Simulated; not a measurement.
# 1T-SnBr2 bilayer (AA) in a perpendicular field

Aim: how the 1T-SnBr2 bilayer (AA) screens a field along its normal, and what the field does to its bands. A positive field points along +c.

Program: an electronic-structure code. Level of theory: plane-wave DFT, PBE-D3(BJ), built-in PAW, in the first sound run; inputs show where later runs differ. Results are calculated unless marked as measured.

### 1. Set-up

The cell holds 6 atoms: 4 Br and 2 Sn. Its edges and angles: a = 3.534 Å, b = 3.534 Å, c = 49.553 Å, α = 90.0°, β = 90.0°, γ = 120.0°. Regions: layer 1: 1T-SnBr2, 3 atoms (2 Br and 1 Sn); layer 2: 1T-SnBr2, 3 atoms (2 Br and 1 Sn). Vacuum lies along c.

### 2. Relaxing the slab

The starting cell is a guess, so the in-plane lattice and the atoms are relaxed first, with the slab cut off from its images along the normal.

The input, input.yaml:

```yaml
crystal:
  lattice:
    - [3.534353, 0.0, 0.0]
    - [-1.7671765, 3.0608394839, 0.0]
    - [0.0, 0.0, 49.5534374226]
  atoms:
    - { symbol: Br, position: [0.6666666667, 0.3333333333, 0.4066317303] }
    - { symbol: Sn, position: [0.0, 0.0, 0.4371716773] }
    - { symbol: Br, position: [0.3333333333, 0.6666666667, 0.4677116244] }
    - { symbol: Br, position: [0.6666666667, 0.3333333333, 0.5322883756] }
    - { symbol: Sn, position: [0.0, 0.0, 0.5628283227] }
    - { symbol: Br, position: [0.3333333333, 0.6666666667, 0.5933682697] }
  periodic: [true, true, false]
kpoints:
  mp_grid: { grid: [12, 12, 1] }
hamiltonian:
  xc: pbe
  dispersion: d3bj
scf:
  occupations: { method: fermi_dirac, width: 0.05 }
  convergence: { dr2_threshold: 1.0e-09 }
relax:
  f_tol: 0.004
  max_steps: 90
  cell: {}
output:
  write_potential: true
  write_density: true
  volumetric_format: npy
```

Launch:

```sh
dft run input.yaml --threads 4 --pin off --max-ram 12288MiB --backend cpu --events-out ev --progress --plain --runs-dir out
```

Numbers of over 12 decimals in the logs are rounded to 6 here.

The program printed:

```text
Warning: relax.cell: scf.convergence.dr2_threshold = 1e-9 eV is looser than the 1.61858195762e-10 eV advised for a relaxation that steers and ends on the stress (1e-10 eV for each atom of the cell: 6, times the square of relax.cell.stress_2d_tol = 0.05 N/m over 19.3 Å (the atoms' height at the walk's start and 5 Å past either face), 2.597e-2 GPa, over a crystal's default 0.05). What an SCF threshold leaves in a stress goes as its square root, and in the free energy as the threshold itself, and one threshold admits the most on a small cell: [figures from the program's tests cut] Set scf.convergence.dr2_threshold to 1.61858195762e-10 eV or tighter. [rest of the remark cut]
Engine: dft, x86_64-unknown-linux-gnu
Pseudopotentials: kind: paw
Pseudopotential: Br, paw, valence charge 7, recommended cutoff 420 eV (normal), Br.paw
Pseudopotential: Sn, paw, valence charge 14, recommended cutoff 420 eV (normal), Sn.paw
Functional definition: PBE
  parameter kappa = 0.804
  parameter beta = 0.066725
  exchange = pbe_x(kappa = kappa, mu = beta*pi^2/3)
  correlation = pbe_c(beta = beta)
Crystal: 6 atoms, lattice volume = 536.073 Å³
Basis set: ecut = 420 eV, 10371 PW (Γ), exchange–correlation on 48×48×720 points (8 copies of the dense FFT grid, shifted against one another)
Bands: 34, of which v1, the nominal top of the filled ones, is band 28 counted from 1 (27 counted from 0)
Symmetry: 12 space group operations
Space group: P-3m1 (ITA 164), of the structure as read, at distance tolerance 8.1e-5 Å
k-points: 19 of 144
Non-local potential: Br, projectors of the file, l = 0: 2, l = 1: 2, l = 2: 2
Non-local potential: Sn, projectors of the file, l = 0: 2, l = 1: 2, l = 2: 2, l = 3: 2
PAW form: soft (Blöchl's): semilocal exchange-correlation on the pseudo side does not see the compensation charge
PAW one-centre angular grid: Br, 110 points (default); XC on 64 Gauss nodes
PAW one-centre angular grid: Sn, 590 points (default); XC on 64 Gauss nodes
Initial density: superposition of atomic densities (neutral atoms: chi_scale 0, normalization atom), corrected by the library's trained network
Initial wavefunctions: pseudopotential atomic-orbital guess
Functional: x = pbe(κ = 0.804, μ = 0.219515), c = pbe(β = 0.066725)
SCF iter   1: F=—  HF=-23179.149036 eV  |F-HF|=—  |Δ(HF+E_count)|=         —  Δρ=2.18e-3  dr2=5.78e-2  ethr=1.77e-3  ⟨swp⟩=19.4  Hψ=5659  notcnv=0
preconditioner: auto → Resta (q_TF=auto, 1.872 Å⁻¹)  ε∞=1.5  [insulator: Δε(μ)=0.767 eV  Ē_g=16.387 eV  σ=0.050 eV  W_gap=1.00  n_scr=28 (ndim 8)  ℏωp=12.0 eV  f_vac=0.736  D(μ)=0.00/eV (n_scr^D=0)  ε∞_Penn≈1.5  vacuum switching on, ρ_ref=1.9e-2 e/Å³]
SCF iter   2: F=—  HF=-23179.142187 eV  |F-HF|=—  |Δ(HF+E_count)|=   6.85e-3  Δρ=1.44e-3  dr2=3.96e-2  ethr=1.03e-4  ⟨swp⟩=4.1  Hψ=1776  notcnv=0  defer=20
SCF iter   3: F=—  HF=-23179.146992 eV  |F-HF|=—  |Δ(HF+E_count)|=   4.81e-3  Δρ=1.29e-3  dr2=8.09e-2  ethr=7.06e-5  ⟨swp⟩=4.4  Hψ=1498  notcnv=0  defer=20
SCF iter   4: F=—  HF=-23179.139345 eV  |F-HF|=—  |Δ(HF+E_count)|=   7.65e-3  Δρ=5.83e-4  dr2=1.51e-3  ethr=7.06e-5  ⟨swp⟩=3.3  Hψ=1033  notcnv=0  defer=20
SCF iter   5: F=—  HF=-23179.139652 eV  |F-HF|=—  |Δ(HF+E_count)|=   3.07e-4  Δρ=1.34e-4  dr2=1.04e-4  ethr=2.69e-6  ⟨swp⟩=3.3  Hψ=1389  notcnv=0  defer=20
SCF iter   6: F=—  HF=-23179.139649 eV  |F-HF|=—  |Δ(HF+E_count)|=   3.13e-6  Δρ=3.05e-5  dr2=3.72e-6  ethr=1.86e-7  ⟨swp⟩=3.2  Hψ=1438  notcnv=0  defer=20
SCF iter   7: F=—  HF=-23179.139721 eV  |F-HF|=—  |Δ(HF+E_count)|=   7.19e-5  Δρ=1.17e-5  dr2=4.77e-7  ethr=6.65e-9  ⟨swp⟩=3.2  Hψ=1397  notcnv=0  defer=20
SCF iter   8: F=—  HF=-23179.139721 eV  |F-HF|=—  |Δ(HF+E_count)|=   6.88e-7  Δρ=1.99e-6  dr2=2.89e-8  ethr=8.51e-10  ⟨swp⟩=3.4  Hψ=1388  notcnv=0  defer=20
SCF iter   9: F=-23179.139721 eV  HF=-23179.139721 eV  |F-HF|=1.38e-10  |Δ(HF+E_count)|=   8.25e-9  Δρ=3.74e-7  dr2=7.71e-10  ethr=1.79e-12  ⟨swp⟩=12.1  Hψ=6884  notcnv=0
SCF 1 converged in 9 iterations: F = -23179.139721 eV  dr2 = 7.71e-10
  greatest PAW one-centre occupation: 0.994 electrons in one spin orbital (limit 2), on the Sn atom at site 4 (counted from 0), in its partial waves of l = 2
relax step   1: F+E_penalty+E_count = -23179.13972126 eV  Δ(F+E_penalty+E_count) = +0.000e0 eV  max|allowed force component| = 5.559e0 eV/Å  Δτ_max = 0.0000 Å  P = +56.650 N/m  Ω = 536.073 Å³  fix = [c, alpha, beta]  reactions: c +0.000 N/m  (9 SCF iters, accepted)
Crystal: 6 atoms, lattice volume = 559.786 Å³
Basis set: ecut = 420 eV, 10785 PW (Γ), exchange–correlation on 48×48×720 points (8 copies of the dense FFT grid, shifted against one another)
Initial density: handed on by an earlier stage of this run
Initial wavefunctions: those handed on with the density
iter 1 solved again at ethr=4.60e-4 eV; its pass at ethr=3.10e-3 eV (dr2=2.57e-1 eV) is discarded
SCF iter   1: F=—  HF=-23183.667152 eV  |F-HF|=—  |Δ(HF+E_count)|=         —  Δρ=3.69e-3  dr2=2.54e-1  ethr=4.60e-4  ⟨swp⟩=1.9  Hψ=4992  notcnv=0
preconditioner: auto → Resta (q_TF=auto, 1.859 Å⁻¹)  ε∞=1.6  [insulator: Δε(μ)=1.576 eV  Ē_g=15.581 eV  σ=0.050 eV  W_gap=1.00  n_scr=28 (ndim 8)  ℏωp=11.7 eV  f_vac=0.728  D(μ)=0.00/eV (n_scr^D=0)  ε∞_Penn≈1.6  vacuum switching on, ρ_ref=1.8e-2 e/Å³]
SCF iter   2: F=—  HF=-23183.621400 eV  |F-HF|=—  |Δ(HF+E_count)|=   4.58e-2  Δρ=1.60e-3  dr2=5.20e-2  ethr=4.54e-4  ⟨swp⟩=3.5  Hψ=1190  notcnv=0  defer=1
SCF iter   3: F=—  HF=-23183.615521 eV  |F-HF|=—  |Δ(HF+E_count)|=   5.88e-3  Δρ=1.03e-3  dr2=2.24e-2  ethr=9.29e-5  ⟨swp⟩=3.3  Hψ=1351  notcnv=0  defer=4
SCF iter   4: F=—  HF=-23183.614158 eV  |F-HF|=—  |Δ(HF+E_count)|=   1.36e-3  Δρ=6.97e-4  dr2=4.70e-3  ethr=3.99e-5  ⟨swp⟩=2.4  Hψ=936  notcnv=0  defer=8
SCF iter   5: F=—  HF=-23183.614477 eV  |F-HF|=—  |Δ(HF+E_count)|=   3.19e-4  Δρ=3.18e-4  dr2=1.08e-3  ethr=8.40e-6  ⟨swp⟩=2.4  Hψ=1015  notcnv=0  defer=8
SCF iter   6: F=—  HF=-23183.614566 eV  |F-HF|=—  |Δ(HF+E_count)|=   8.89e-5  Δρ=8.38e-5  dr2=5.76e-5  ethr=1.93e-6  ⟨swp⟩=2.4  Hψ=954  notcnv=0  defer=8
SCF iter   7: F=—  HF=-23183.614576 eV  |F-HF|=—  |Δ(HF+E_count)|=   9.89e-6  Δρ=2.11e-5  dr2=3.81e-6  ethr=1.03e-7  ⟨swp⟩=2.7  Hψ=1329  notcnv=0  defer=8
SCF iter   8: F=—  HF=-23183.614603 eV  |F-HF|=—  |Δ(HF+E_count)|=   2.71e-5  Δρ=7.79e-6  dr2=3.17e-7  ethr=6.81e-9  ⟨swp⟩=3.4  Hψ=1353  notcnv=0  defer=8
SCF iter   9: F=—  HF=-23183.614603 eV  |F-HF|=—  |Δ(HF+E_count)|=   1.09e-7  Δρ=1.81e-6  dr2=4.63e-8  ethr=5.66e-10  ⟨swp⟩=2.7  Hψ=1348  notcnv=0  defer=8
[...]
relax step   6: F+E_penalty+E_count = -23186.91115467 eV  Δ(F+E_penalty+E_count) = -7.929e-2 eV  max|allowed force component| = 4.003e-2 eV/Å  Δτ_max = 0.0782 Å  P = -0.076 N/m  Ω = 757.491 Å³  energy of the carried Pulay correction = -1.813e-2 eV  fix = [c, alpha, beta]  reactions: c -0.000 N/m  (10 SCF iters, accepted)
relax step   7: F+E_penalty+E_count = -23186.91185548 eV  Δ(F+E_penalty+E_count) = -7.008e-4 eV  max|allowed force component| = 1.482e-2 eV/Å  Δτ_max = 0.0174 Å  P = -0.042 N/m  Ω = 758.318 Å³  energy of the carried Pulay correction = -1.818e-2 eV  fix = [c, alpha, beta]  reactions: c -0.000 N/m  (8 SCF iters, accepted)
relax step   8: F+E_penalty+E_count = -23186.91196675 eV  Δ(F+E_penalty+E_count) = -1.113e-4 eV  max|allowed force component| = 9.872e-4 eV/Å  Δτ_max = 0.0083 Å  P = +0.002 N/m  Ω = 758.393 Å³  energy of the carried Pulay correction = -1.819e-2 eV  fix = [c, alpha, beta]  reactions: c +0.000 N/m  (7 SCF iters, accepted)
relax step   9: F+E_penalty+E_count = -23186.98385970 eV  Δ(F+E_penalty+E_count) = -7.189e-2 eV  max|allowed force component| = 3.132e-3 eV/Å  Δτ_max = 0.0000 Å  P = +1.056 N/m  Ω = 758.393 Å³  fix = [c, alpha, beta]  reactions: c +0.000 N/m  stress off target by 1.06e0 N/m on what of the cell is left free  SCF on the basis re-selected at this cell (its energy is not comparable with the rows above)  (8 SCF iters)
relax step  10: F+E_penalty+E_count = -23187.00441878 eV  Δ(F+E_penalty+E_count) = -2.056e-2 eV  max|allowed force component| = 1.177e-2 eV/Å  Δτ_max = 0.0736 Å  P = +0.318 N/m  Ω = 782.170 Å³  energy of the carried Pulay correction = -6.760e-4 eV  fix = [c, alpha, beta]  reactions: c +0.000 N/m  (10 SCF iters, accepted)
relax step  11: F+E_penalty+E_count = -23187.00735666 eV  Δ(F+E_penalty+E_count) = -2.938e-3 eV  max|allowed force component| = 7.116e-3 eV/Å  Δτ_max = 0.0566 Å  P = +0.007 N/m  Ω = 796.500 Å³  energy of the carried Pulay correction = -1.092e-3 eV  fix = [c, alpha, beta]  reactions: c +0.000 N/m  (8 SCF iters, accepted)
relax step  12: F+E_penalty+E_count = -23187.00744685 eV  Δ(F+E_penalty+E_count) = -9.019e-5 eV  max|allowed force component| = 3.746e-3 eV/Å  Δτ_max = 0.0085 Å  P = -0.019 N/m  Ω = 796.284 Å³  energy of the carried Pulay correction = -1.086e-3 eV  fix = [c, alpha, beta]  reactions: c -0.000 N/m  (7 SCF iters, accepted)
relax step  13: F+E_penalty+E_count = -23187.00745839 eV  Δ(F+E_penalty+E_count) = -1.155e-5 eV  max|allowed force component| = 1.367e-3 eV/Å  Δτ_max = 0.0050 Å  P = -0.008 N/m  Ω = 796.452 Å³  energy of the carried Pulay correction = -1.091e-3 eV  fix = [c, alpha, beta]  reactions: c -0.000 N/m  (7 SCF iters, accepted)
iter 1 solved again at ethr=4.45e-7 eV; its pass at ethr=3.10e-3 eV (dr2=2.49e-4 eV) is discarded
SCF iter   1: F=—  HF=-23187.008688 eV  |F-HF|=—  |Δ(HF+E_count)|=         —  Δρ=1.77e-5  dr2=3.82e-7  ethr=4.45e-7  ⟨swp⟩=6.1  Hψ=7121  notcnv=0
eigensolver tolerance schedule: the retry pair's looser diagonalisation over-reported the residual by 650.67 of it (diagonalisation noise at 0.10 of the residual, at the tolerance the schedule requests for it); recorded, not acted on — ethr = c·dr2/N_el stays at c = 1.0e-1
SCF iter   2: F=—  HF=-23187.008468 eV  |F-HF|=—  |Δ(HF+E_count)|=   2.20e-4  Δρ=8.71e-6  dr2=9.14e-8  ethr=6.83e-10  ⟨swp⟩=3.7  Hψ=1795  notcnv=0
SCF iter   3: F=—  HF=-23187.008468 eV  |F-HF|=—  |Δ(HF+E_count)|=   4.17e-7  Δρ=1.60e-6  dr2=1.50e-8  ethr=1.63e-10  ⟨swp⟩=3.1  Hψ=1378  notcnv=0
SCF iter   4: F=—  HF=-23187.008468 eV  |F-HF|=—  |Δ(HF+E_count)|=   2.10e-8  Δρ=8.22e-7  dr2=4.08e-8  ethr=2.69e-11  ⟨swp⟩=2.6  Hψ=1190  notcnv=0  recentre
SCF iter   5: F=-23187.008468 eV  HF=-23187.008468 eV  |F-HF|=6.84e-10  |Δ(HF+E_count)|=   5.70e-9  Δρ=3.35e-7  dr2=9.47e-10  ethr=1.79e-12  ⟨swp⟩=13.3  Hψ=5983  notcnv=0
SCF 14 converged in 5 iterations: F = -23187.008468 eV  dr2 = 9.47e-10
relax step  14: F+E_penalty+E_count = -23187.00846837 eV  Δ(F+E_penalty+E_count) = -1.010e-3 eV  max|allowed force component| = 1.498e-3 eV/Å  Δτ_max = 0.0000 Å  P = -0.012 N/m  Ω = 796.452 Å³  fix = [c, alpha, beta]  reactions: c -0.000 N/m  stress off target by 1.25e-2 N/m on what of the cell is left free  SCF on the basis re-selected at this cell (its energy is not comparable with the rows above)  (5 SCF iters)
basis re-selected at this cell: Δ(F+E_penalty+E_count) = -1.010e-3 eV, ΔP = -0.005 N/m vs the last step (what re-selecting the basis moved, of the pressure what is left beyond the Pulay correction that the steps carried, after the strain that the cell walked since its last selection, with what the two solves' SCF thresholds leave and, on support functions, any second-order correction that the steps lacked; it is no m [...]
WARN: The output density's exchange-correlation potential varies sharply where the density is thin. Do not read a vacuum level from v_tot or v_xc, or from such a field of the output density. On a cell that repeats whose density bears no net charge and no dipole along the vacuum's axis use v_es (v_loc + v_h of the components); under efield.dipole_correction with no amplitude use v_es + v_field, which holds any externa [...]
SCF converged after 5 iterations
Free energy (F): -23187.008468 eV
Harris-Foulkes:  -23187.008468 eV  (|F-HF|=6.84e-10)
Internal energy: -23187.008468 eV  (E = F + TS)
E sigma→0 (E₀):  -23187.008468 eV
Fermi energy:    -5.256405 eV
--- Per-component energies (eV) ---
  E_band       = -953.689128
  E_kinetic    = 899.358326
  E_local      = -152263.929778  (includes V_loc(G=0)·N_el)
  E_nonlocal   = 214.457465
  E_hartree    = 75770.034157
  E_xc         = -1823.168006
  E_vxc        = -604.942451  (∫ρ·V_xc dr)
  E_paw        = -17248.188920  (= ΣΔE_a)
  E_vpaw       = -738.705826  (= ΣTr[D̂ρ^β])
  E_aug_tail   = -0.000001  (compensation charges beyond the density's cutoff)
  E_ewald      = 71265.652224
  E_disp       = -1.223935  (pairwise vdW)
  E_smearing   = -0.000000  (= −TS)
  E_closure    = -0.000000  (closes the sum)
  Σ components = -23187.008468   (vs F -23187.008468, Δ=0.00e0)
--- Forces (eV/Å), atoms counted from 1 ---
  atom   1  Br     0.00000000     0.00000000     0.00149805
  atom   2  Sn     0.00000000    -0.00000000     0.00010947
  atom   3  Br    -0.00000000    -0.00000000    -0.00107575
  atom   4  Br     0.00000000     0.00000000     0.00107575
  atom   5  Sn    -0.00000000     0.00000000    -0.00010947
  atom   6  Br    -0.00000000    -0.00000000    -0.00149805
  max |Σ_I F_I| component: 7.40e-17 eV/Å
--- 2D stress c σ (N/m, compression-positive) ---
       -0.012481       0.000000       0.000000
        0.000000      -0.012481      -0.000000
        0.000000      -0.000000      -0.000000
  P = ½ c Tr σ = -0.0125 N/m
--- Band table (eV; the first three rows and the last of 19) ---
  k-point 0: bands = [... 24 lower, -7.8900, -7.8900, -7.1429, -6.5942, -4.2827, -4.1222, -2.7801, -2.7801, ... 2 higher]
  k-point 1: bands = [... 24 lower, -7.8455, -7.8292, -6.9097, -6.5525, -4.0693, -3.9389, -2.8525, -2.7968, ... 2 higher]
  k-point 2: bands = [... 24 lower, -7.8160, -7.7800, -6.6350, -6.5027, -3.6992, -3.5451, -2.9713, -2.7508, ... 2 higher]
  k-point 18: bands = [... 24 lower, -7.9011, -7.9011, -6.6099, -6.3526, -2.6755, -2.6755, -2.3334, -2.3334, ... 2 higher]
--- Relaxed structure (12 steps of the walk, 12 accepted, 2 SCFs on fresh bases) ---
  F+E_penalty+E_count = -23187.00846837 eV   max|allowed force component| = 1.498e-3 eV/Å   (the final SCF, on the basis selected at the relaxed cell)
  cell:  # Å, volume = 796.4517 Å³
    - [4.308018, 0, 0]
    - [-2.154009, 3.730853, 0]
    - [0, 0, 49.5534374226]
  atoms:
    - { symbol: Br, position: [0.666667, 0.333333, 0.401547] }
    - { symbol: Sn, position: [0, 0, 0.435694] }
    - { symbol: Br, position: [0.333333, 0.666667, 0.469736] }
    - { symbol: Br, position: [0.666667, 0.333333, 0.530264] }
    - { symbol: Sn, position: [0, 0, 0.564306] }
    - { symbol: Br, position: [0.333333, 0.666667, 0.598453] }
```

It took 2 min on 4 threads of Intel Xeon Platinum 8488C (Sapphire Rapids), shared host; peak memory 1.5 GiB.

The steps of the relaxation:

| step | energy less that of the first step (eV) | largest force component (eV/Å) | volume (Å³) |
| --- | --- | --- | --- |
| 1 | 0.0000 | 5.5587 | 536.07 |
| 2 | -4.4749 | 2.8665 | 559.79 |
| 3 | -6.4391 | 1.1032 | 593.07 |
| 4 | -7.3336 | 0.3705 | 649.74 |
| 5 | -7.6921 | 0.0507 | 708.45 |
| 6 | -7.7714 | 0.0400 | 757.49 |
| 7 | -7.7721 | 0.0148 | 758.32 |
| 8 | -7.7722 | 0.0010 | 758.39 |
| 9* | -7.8441 | 0.0031 | 758.39 |
| 10 | -7.8647 | 0.0118 | 782.17 |
| 11 | -7.8676 | 0.0071 | 796.50 |
| 12 | -7.8677 | 0.0037 | 796.28 |
| 13 | -7.8677 | 0.0014 | 796.45 |
| 14* | -7.8687 | 0.0015 | 796.45 |

Relaxation steps marked * repeat the geometry before them on a plane-wave basis chosen anew for their cell, so energy and pressure can jump there.

The run keeps the 12 symmetry operations that it works with, so distortions that break them were not tested.

| cell as run | before | after | change |
| --- | --- | --- | --- |
| a (Å) | 3.534 | 4.308 | +21.9 % |
| b (Å) | 3.534 | 4.308 | +21.9 % |

The atoms that moved most (Å, along periodic axes as changes of fractional coordinates times the final cell, across vacuum about the mean position):

| atom | dx | dy | dz | length |
| --- | --- | --- | --- | --- |
| Br1 | 0.000 | 0.000 | -0.252 | 0.252 |
| Br6 | 0.000 | 0.000 | 0.252 | 0.252 |
| Br4 | 0.000 | 0.000 | -0.100 | 0.100 |
| Br3 | 0.000 | 0.000 | 0.100 | 0.100 |
| Sn5 | 0.000 | 0.000 | 0.073 | 0.073 |
| Sn2 | 0.000 | 0.000 | -0.073 | 0.073 |

Final coordinates:

```xyz
6
Lattice="4.3080 0.0000 0.0000 -2.1540 3.7309 0.0000 0.0000 0.0000 49.5534" Properties=species:S:1:pos:R:3
Br    2.1540    1.2436   19.8980
Sn    0.0000    0.0000   21.5901
Br    0.0000    2.4872   23.2770
Br    2.1540    1.2436   26.2764
Sn    0.0000    0.0000   27.9633
Br    0.0000    2.4872   29.6554
```

This step gave:

```yaml
gap_on_the_k_mesh: 2.070 eV
```

The lattice constant a goes from 3.534 to 4.308 Å.

(Continued in part 2 of 4.)

[Logs are printed without paths, hosts, clocks, repeated set-up lines and the standing remarks that a program may print on its own settings, such as how far it seeks lower states.]

[Hosts, paths, dates, database ids (printed as entryN), source tags and the programs' standing remarks are cut or masked in the printed files.]

[Maps of the electrostatic potential energy from the program leave out the sawtooth potential of an applied field or a dipole correction, so their vacuum need not be flat; planar profiles and work functions include it.]
